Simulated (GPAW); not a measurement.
# Settings that the conductance of a Zr chain with one Au atom in line needs, part 2 of 3

Wanted: a convergence study of zero-bias transport through a Zr chain with one Au atom in line, with run times.

GPAW 26.7.0; GPAW LCAO, PAW setups; Landauer transmission from Green's functions with principal layers (ASE), zero bias.

So far, transmission at the Fermi level (one spin): step 2 (base settings) 2.08; step 3 (SCF mesh 1×1×1) 2.09; step 4 (SCF mesh 1×1×2) 2.08; step 7 (grid spacing 0.3 Å) 2.08; step 8 (grid spacing 0.26 Å) 2.08.

## (9) Grid spacing: h = 0.22

run.py reads:

```python
import json
import numpy as np
from ase import Atoms
from ase.transport.calculators import TransportCalculator
from gpaw import GPAW, FermiDirac
from gpaw.lcao.tools import get_lcao_hamiltonian
from scipy.linalg import eigh

# The junction with lead layers at both ends, along the third cell vector
device = Atoms(
    ['Zr', 'Zr', 'Zr', 'Zr', 'Zr', 'Zr', 'Au', 'Zr', 'Zr', 'Zr', 'Zr', 'Zr', 'Zr'],
    positions=[
        [4.50000, 4.50000, 1.30000],
        [4.50000, 4.50000, 3.90000],
        [4.50000, 4.50000, 6.50000],
        [4.50000, 4.50000, 9.10000],
        [4.50000, 4.50000, 11.70000],
        [4.50000, 4.50000, 14.30000],
        [4.50000, 4.50000, 16.79110],
        [4.50000, 4.50000, 19.28220],
        [4.50000, 4.50000, 21.88220],
        [4.50000, 4.50000, 24.48220],
        [4.50000, 4.50000, 27.08220],
        [4.50000, 4.50000, 29.68220],
        [4.50000, 4.50000, 32.28220]],
    cell=[[9.0, 0.0, 0.0], [0.0, 9.0, 0.0], [0.0, 0.0, 33.5822]],
    pbc=True)

# One principal layer of the lead: the first 4 atoms of the device
lead = Atoms(
    ['Zr', 'Zr', 'Zr', 'Zr'],
    positions=[
        [4.50000, 4.50000, 1.30000],
        [4.50000, 4.50000, 3.90000],
        [4.50000, 4.50000, 6.50000],
        [4.50000, 4.50000, 9.10000]],
    cell=[[9.0, 0.0, 0.0], [0.0, 9.0, 0.0], [0.0, 0.0, 10.4]],
    pbc=True)

settings = dict(mode='lcao', basis='szp(dzp)', xc='LDA', h=0.22,
                occupations=FermiDirac(0.1), maxiter=250,
                mixer=dict(beta=0.1, nmaxold=8, weight=100.0),
                convergence=dict(density=0.0001))
energies = np.arange(-2, 2 + 1e-9, 0.05)
eta = 0.0001
n1, n2 = 1, 1
# k and -k transmit alike, so half of the mesh across the current serves
mesh = [(i, j) for i in range(n1) for j in range(n2) if (i, j) <= (-i % n1, -j % n2)]
weights = np.array([1 if (i, j) == (-i % n1, -j % n2) else 2 for i, j in mesh]) / (n1 * n2)

# [... helper functions left out ...]
fermi_lead = ground_state(lead, (1, 1, 11), 'lead.txt')
fermi_device = ground_state(device, (1, 1, 3), 'device.txt')
# [... loop over the mesh left out, but for ...]
        # Shift the lead onto the potential of the device's first layer
        shift = ((H[:, 0, 0] - H0[:, 0, 0]) / S0[0, 0]).real.mean()
# [...]
kT = 8.617333e-5 * 300
bias = [0.1, 0.2, 0.5, 1.0, 1.5, 2.0]
# [... integrals and printing left out ...]
```

On the command line:

```console
$ OMP_NUM_THREADS=1 OPENBLAS_NUM_THREADS=1 python run.py
```

Output:

```text
basis functions: device 201, principal layer 64
Fermi level: lead -1.9241 eV, device -1.9205 eV; lead shifted by 0.0032 eV
largest coupling past the next layer 9.78e-06 eV, largest misfit of the first layer 0.030 eV
  E-E_F (eV)   T (one spin)  [channel counts left out]
    -2.000    5.1751e-01
    -1.950    5.4412e-01
    -1.900    5.6878e-01
[...]
1.950    1.0003e+00
     2.000    9.9703e-01
conductance at 300 K: 2.0903 G0 a cell; thermopower -1.163 uV/K
current from the zero-bias T(E) at 0.1 V: 16.21 uA
current from the zero-bias T(E) at 0.2 V: 32.496 uA
current from the zero-bias T(E) at 0.5 V: 81.575 uA
current from the zero-bias T(E) at 1.0 V: 160.62 uA
current from the zero-bias T(E) at 1.5 V: 233.54 uA
current from the zero-bias T(E) at 2.0 V: 298.33 uA
```

The job ended after 62 s (1 thread of Arm Neoverse V2, shared host; peak memory 0.98 GiB).

One spin. The transmission, zone mean by energy, zero at the Fermi level:

energy (eV), transmission, zone mean and a bar from the least value:
```
    -2.00       0.52 
    -1.85       0.59 #
    -1.70       0.65 ##
    -1.60       0.68 ###
    -1.45       0.77 #####
    -1.30       0.92 #######
    -1.15       1.08 ##########
    -1.05       1.29 ##############
    -0.90       1.49 #################
    -0.75       1.68 #####################
    -0.60       1.83 ########################
    -0.50       1.91 #########################
    -0.35       1.99 ##########################
    -0.20       2.05 ###########################
    -0.05       2.08 ############################
     0.00       2.08 ############################
     0.05       2.10 ############################
     0.20       2.19 ##############################
     0.35       2.13 #############################
     0.50       2.03 ###########################
     0.60       1.98 ##########################
     0.75       1.90 #########################
     0.90       1.82 #######################
     1.05       1.66 ####################
     1.15       1.05 ##########
     1.30       1.04 #########
     1.45       1.03 #########
     1.60       1.03 #########
     1.70       1.02 #########
     1.85       1.01 #########
     2.00       1.00 #########
```

The conductance equals that of the base run to 0.2 %.

## (10) Grid spacing: h = 0.16

Edit run.py of step 9 so:

```diff
@@ -39,3 +39,3 @@
 
-settings = dict(mode='lcao', basis='szp(dzp)', xc='LDA', h=0.22,
+settings = dict(mode='lcao', basis='szp(dzp)', xc='LDA', h=0.16,
                 occupations=FermiDirac(0.1), maxiter=250,
```

Output:

```text
basis functions: device 201, principal layer 64
Fermi level: lead -1.9250 eV, device -1.9214 eV; lead shifted by 0.0036 eV
largest coupling past the next layer 9.79e-06 eV, largest misfit of the first layer 0.030 eV
  E-E_F (eV)   T (one spin)  [channel counts left out]
    -2.000    5.1575e-01
    -1.950    5.4250e-01
    -1.900    5.6729e-01
[...]
1.950    1.0004e+00
     2.000    9.9713e-01
conductance at 300 K: 2.0909 G0 a cell; thermopower -1.176 uV/K
current from the zero-bias T(E) at 0.1 V: 16.215 uA
current from the zero-bias T(E) at 0.2 V: 32.505 uA
current from the zero-bias T(E) at 0.5 V: 81.591 uA
current from the zero-bias T(E) at 1.0 V: 160.66 uA
current from the zero-bias T(E) at 1.5 V: 233.58 uA
current from the zero-bias T(E) at 2.0 V: 298.38 uA
```

Run time: 2.4 min. Hardware: 1 thread; peak memory 2.3 GiB.

One spin. The transmission, zone mean by energy, zero at the Fermi level:

energy (eV), transmission, zone mean and a bar from the least value:
```
   -2.000       0.52 
   -1.800       0.61 ##
   -1.600       0.68 ###
   -1.400       0.82 #####
   -1.200       1.03 #########
   -1.000       1.36 ###############
   -0.800       1.62 ####################
   -0.600       1.83 ########################
   -0.400       1.97 ##########################
   -0.200       2.05 ###########################
    0.000       2.08 ############################
    0.200       2.19 ##############################
    0.400       2.10 ############################
    0.600       1.98 ##########################
    0.800       1.88 ########################
    1.000       1.74 ######################
    1.200       1.05 ##########
    1.400       1.04 #########
    1.600       1.03 #########
    1.800       1.01 #########
    2.000       1.00 #########
```

The conductance equals that of the base run to 0.2 %.

## (11) Grid spacing: h = 0.14

Edit run.py of step 10 so:

```diff
@@ -39,3 +39,3 @@
 
-settings = dict(mode='lcao', basis='szp(dzp)', xc='LDA', h=0.16,
+settings = dict(mode='lcao', basis='szp(dzp)', xc='LDA', h=0.14,
                 occupations=FermiDirac(0.1), maxiter=250,
```

Output:

```text
basis functions: device 201, principal layer 64
Fermi level: lead -1.9250 eV, device -1.9214 eV; lead shifted by 0.0036 eV
largest coupling past the next layer 9.78e-06 eV, largest misfit of the first layer 0.030 eV
  E-E_F (eV)   T (one spin)  [channel counts left out]
    -2.000    5.1568e-01
    -1.950    5.4241e-01
    -1.900    5.6720e-01
[...]
1.950    1.0004e+00
     2.000    9.9715e-01
conductance at 300 K: 2.091 G0 a cell; thermopower -1.178 uV/K
current from the zero-bias T(E) at 0.1 V: 16.216 uA
current from the zero-bias T(E) at 0.2 V: 32.507 uA
current from the zero-bias T(E) at 0.5 V: 81.594 uA
current from the zero-bias T(E) at 1.0 V: 160.66 uA
current from the zero-bias T(E) at 1.5 V: 233.59 uA
current from the zero-bias T(E) at 2.0 V: 298.4 uA
```

Run time: 3.3 min. Hardware: 1 thread; peak memory 3.5 GiB.

One spin. Table of transmission, zone mean by energy, zero at the Fermi level:

```csv
energy (eV),"transmission, zone mean"
-2.00,0.516
-1.85,0.590
-1.70,0.648
-1.60,0.678
-1.45,0.771
-1.30,0.923
-1.15,1.08
-1.05,1.29
-0.90,1.49
-0.75,1.68
-0.60,1.83
-0.50,1.91
-0.35,1.99
-0.20,2.05
-0.05,2.08
0.00,2.08
0.05,2.10
0.20,2.19
0.35,2.13
0.50,2.03
0.60,1.98
0.75,1.90
0.90,1.82
1.05,1.66
1.15,1.06
1.30,1.04
1.45,1.03
1.60,1.03
1.70,1.02
1.85,1.01
2.00,0.997
```

The conductance equals that of the base run to 0.2 %.

## (12) Convergence in the grid spacing

The runs and the base run on one axis.

This step: convergence of the conductance (GPAW 26.7.0).

The conductance stays at 2.09 G₀ for grid spacing from 0.14 to 0.3 Å.

## (13) Broadening: eta = 1e-06

The broadening keeps the Green's functions finite; too large a value absorbs electrons where channels are open and leaks them where none are.

This step: GPAW LCAO, PAW setups; Landauer transmission from Green's functions with principal layers (ASE), zero bias (GPAW 26.7.0).

Edit run.py of step 11 so:

```diff
@@ -39,3 +39,3 @@
 
-settings = dict(mode='lcao', basis='szp(dzp)', xc='LDA', h=0.14,
+settings = dict(mode='lcao', basis='szp(dzp)', xc='LDA', h=0.2,
                 occupations=FermiDirac(0.1), maxiter=250,
@@ -44,3 +44,3 @@
 energies = np.arange(-2, 2 + 1e-9, 0.05)
-eta = 0.0001
+eta = 1e-06
 n1, n2 = 1, 1
```

Output:

```text
basis functions: device 201, principal layer 64
Fermi level: lead -1.9246 eV, device -1.9210 eV; lead shifted by 0.0038 eV
largest coupling past the next layer 9.78e-06 eV, largest misfit of the first layer 0.031 eV
  E-E_F (eV)   T (one spin)  [channel counts left out]
    -2.000    5.1709e-01
    -1.950    5.4382e-01
    -1.900    5.6860e-01
    -1.850    5.9150e-01
    -1.800    6.1254e-01
    -1.750    6.3180e-01
    -1.700    6.4924e-01
    -1.650    6.6497e-01
    -1.600    6.7903e-01
    -1.550    6.9153e-01
    -1.500    7.2511e-01
    -1.450    7.7254e-01
    -1.400    8.2245e-01
    -1.350    8.7349e-01
    -1.300    9.2478e-01
    -1.250    9.7610e-01
[...]
1.650    1.0227e+00
     1.700    1.0191e+00
     1.750    1.0153e+00
     1.800    1.0114e+00
     1.850    1.0080e+00
     1.900    1.0047e+00
     1.950    1.0013e+00
     2.000    9.9801e-01
conductance at 300 K: 2.0936 G0 a cell; thermopower -1.183 uV/K
current from the zero-bias T(E) at 0.1 V: 16.236 uA
current from the zero-bias T(E) at 0.2 V: 32.547 uA
current from the zero-bias T(E) at 0.5 V: 81.7 uA
current from the zero-bias T(E) at 1.0 V: 160.87 uA
current from the zero-bias T(E) at 1.5 V: 233.9 uA
current from the zero-bias T(E) at 2.0 V: 298.82 uA
```

Elapsed: 74 s, on 1 thread; peak memory 1.2 GiB.

Numbers from this step:

| Property | Result |
| --- | --- |
| conductance | 2.094 G₀ |
| largest misfit of the first principal layer | 0.03059 eV |
| shift that aligns the lead | 0.003819 eV |
| transmission at the Fermi level (one spin) | 2.087 |

One spin. Table of transmission, zone mean by energy, zero at the Fermi level:

```csv
energy (eV),"transmission, zone mean"
-2.000,0.517
-1.800,0.613
-1.600,0.679
-1.400,0.822
-1.200,1.03
-1.000,1.36
-0.800,1.62
-0.600,1.83
-0.400,1.97
-0.200,2.05
0.000,2.09
0.200,2.19
0.400,2.10
0.600,1.98
0.800,1.88
1.000,1.74
1.200,1.05
1.400,1.04
1.600,1.03
1.800,1.01
2.000,0.998
```

Not self-consistent under bias; the bias window is split evenly. The current through one cell, from the zero-bias transmission by bias:

```csv
bias (V),"current through one cell, from the zero-bias transmission (μA)"
0.100,16.2
0.200,32.5
0.500,81.7
1.000,161
1.500,234
2.000,299
```

The conductance equals that of the base run to 0.2 %.

## (14) Varying the broadening: eta = 0.001

Edit run.py of step 13 so:

```diff
@@ -44,3 +44,3 @@
 energies = np.arange(-2, 2 + 1e-9, 0.05)
-eta = 1e-06
+eta = 0.001
 n1, n2 = 1, 1
```

Output:

```text
basis functions: device 201, principal layer 64
Fermi level: lead -1.9246 eV, device -1.9210 eV; lead shifted by 0.0038 eV
largest coupling past the next layer 9.78e-06 eV, largest misfit of the first layer 0.031 eV
  E-E_F (eV)   T (one spin)  [channel counts left out]
    -2.000    5.0927e-01
    -1.950    5.3576e-01
    -1.900    5.6031e-01
    -1.850    5.8298e-01
    -1.800    6.0379e-01
    -1.750    6.2283e-01
    -1.700    6.4005e-01
    -1.650    6.5556e-01
    -1.600    6.6942e-01
    -1.550    6.8170e-01
    -1.500    7.1341e-01
    -1.450    7.5941e-01
    -1.400    8.0808e-01
    -1.350    8.5800e-01
    -1.300    9.0825e-01
    -1.250    9.5856e-01
[...]
1.650    1.0133e+00
     1.700    1.0098e+00
     1.750    1.0060e+00
     1.800    1.0021e+00
     1.850    9.9877e-01
     1.900    9.9539e-01
     1.950    9.9204e-01
     2.000    9.8879e-01
conductance at 300 K: 2.0641 G0 a cell; thermopower -1.097 uV/K
current from the zero-bias T(E) at 0.1 V: 16.006 uA
current from the zero-bias T(E) at 0.2 V: 32.08 uA
current from the zero-bias T(E) at 0.5 V: 80.506 uA
current from the zero-bias T(E) at 1.0 V: 158.52 uA
current from the zero-bias T(E) at 1.5 V: 230.43 uA
current from the zero-bias T(E) at 2.0 V: 294.15 uA
```

The job ended after 73 s (1 thread; peak memory 1.2 GiB).

This step gave:

| Item | Value |
| --- | --- |
| conductance | 2.064 G₀ |
| transmission at the Fermi level (one spin) | 2.059 |

One spin. Transmission, zone mean against energy, zero at the Fermi level:

```csv
energy (eV),"transmission, zone mean"
-2.000,0.509
-1.800,0.604
-1.600,0.669
-1.400,0.808
-1.200,1.01
-1.000,1.33
-0.800,1.59
-0.600,1.80
-0.400,1.94
-0.200,2.02
0.000,2.06
0.200,2.16
0.400,2.07
0.600,1.95
0.800,1.85
1.000,1.70
1.200,1.04
1.400,1.03
1.600,1.02
1.800,1.00
2.000,0.989
```

Not self-consistent under bias; the bias window is split evenly. Current through one cell, from the zero-bias transmission against bias:

```csv
bias (V),"current through one cell, from the zero-bias transmission (μA)"
0.100,16.0
0.200,32.1
0.500,80.5
1.000,159
1.500,230
2.000,294
```

The conductance, 2.06 G₀, lies 1.3 % below that of the base run.

## (15) Broadening: eta = 0.01

Edit run.py of step 14 so:

```diff
@@ -44,3 +44,3 @@
 energies = np.arange(-2, 2 + 1e-9, 0.05)
-eta = 0.001
+eta = 0.01
 n1, n2 = 1, 1
```

Output:

```text
basis functions: device 201, principal layer 64
Fermi level: lead -1.9246 eV, device -1.9210 eV; lead shifted by 0.0038 eV
largest coupling past the next layer 9.78e-06 eV, largest misfit of the first layer 0.031 eV
  E-E_F (eV)   T (one spin)  [channel counts left out]
    -2.000    4.4398e-01
    -1.950    4.6837e-01
    -1.900    4.9087e-01
[...]
1.950    9.1312e-01
     2.000    9.1011e-01
conductance at 300 K: 1.8227 G0 a cell; thermopower -0.8271 uV/K
current from the zero-bias T(E) at 0.1 V: 14.126 uA
current from the zero-bias T(E) at 0.2 V: 28.276 uA
current from the zero-bias T(E) at 0.5 V: 70.741 uA
current from the zero-bias T(E) at 1.0 V: 139.14 uA
current from the zero-bias T(E) at 1.5 V: 201.75 uA
current from the zero-bias T(E) at 2.0 V: 255.86 uA
```

Wall time 72 s (1 thread); peak memory 1.2 GiB.

One spin. The transmission, zone mean by energy, zero at the Fermi level:

energy (eV), transmission, zone mean and a bar from the least value:
```
    -2.00       0.44 
    -1.85       0.51 #
    -1.70       0.56 ##
    -1.60       0.59 ###
    -1.45       0.65 ####
    -1.30       0.77 #######
    -1.15       0.90 #########
    -1.05       1.00 ############
    -0.90       1.21 ################
    -0.75       1.39 ####################
    -0.60       1.55 #######################
    -0.50       1.63 #########################
    -0.35       1.72 ###########################
    -0.20       1.78 ############################
    -0.05       1.81 #############################
     0.00       1.82 #############################
     0.05       1.83 #############################
     0.20       1.88 ##############################
     0.35       1.85 #############################
     0.50       1.78 ############################
     0.60       1.73 ###########################
     0.75       1.65 #########################
     0.90       1.55 #######################
     1.05       1.33 ##################
     1.15       0.96 ###########
     1.30       0.95 ###########
     1.45       0.94 ##########
     1.60       0.94 ##########
     1.70       0.93 ##########
     1.85       0.92 ##########
     2.00       0.91 ##########
```

The conductance, 1.82 G₀, lies 13 % below that of the base run.

## (16) Varying the broadening: eta = 0.05

Edit run.py of step 15 so:

```diff
@@ -44,3 +44,3 @@
 energies = np.arange(-2, 2 + 1e-9, 0.05)
-eta = 0.01
+eta = 0.05
 n1, n2 = 1, 1
```

Output:

```text
basis functions: device 201, principal layer 64
Fermi level: lead -1.9246 eV, device -1.9210 eV; lead shifted by 0.0038 eV
largest coupling past the next layer 9.78e-06 eV, largest misfit of the first layer 0.031 eV
  E-E_F (eV)   T (one spin)  [channel counts left out]
    -2.000    2.4223e-01
    -1.950    2.5841e-01
    -1.900    2.7317e-01
[...]
1.950    6.3980e-01
     2.000    6.3845e-01
conductance at 300 K: 1.0607 G0 a cell; thermopower -1.353 uV/K
current from the zero-bias T(E) at 0.1 V: 8.2159 uA
current from the zero-bias T(E) at 0.2 V: 16.417 uA
current from the zero-bias T(E) at 0.5 V: 40.787 uA
current from the zero-bias T(E) at 1.0 V: 79.548 uA
current from the zero-bias T(E) at 1.5 V: 113.96 uA
current from the zero-bias T(E) at 2.0 V: 141.83 uA
```

The job ended after 72 s (1 thread; peak memory 1.2 GiB).

The conductance, 1.06 G₀, lies 49 % below that of the base run.

## (17) Convergence in the broadening

The runs and the base run on one axis.

This step: convergence of the conductance (GPAW 26.7.0).

Table of conductance by log10 of the broadening in eV:

```csv
log10 of the broadening in eV,conductance (G₀)
-6.00,2.09
-4.00,2.09
-3.00,2.06
-2.00,1.82
-1.30,1.06
```

(Part 2 of 3 ends here.)

[Logs are printed without paths, hosts, clocks, repeated set-up lines and the standing remarks that a program may print on its own settings, such as how far it seeks lower states.]

[Hosts, paths, dates, database ids (printed as entryN), source tags and the programs' standing remarks are cut or masked in the printed files.]
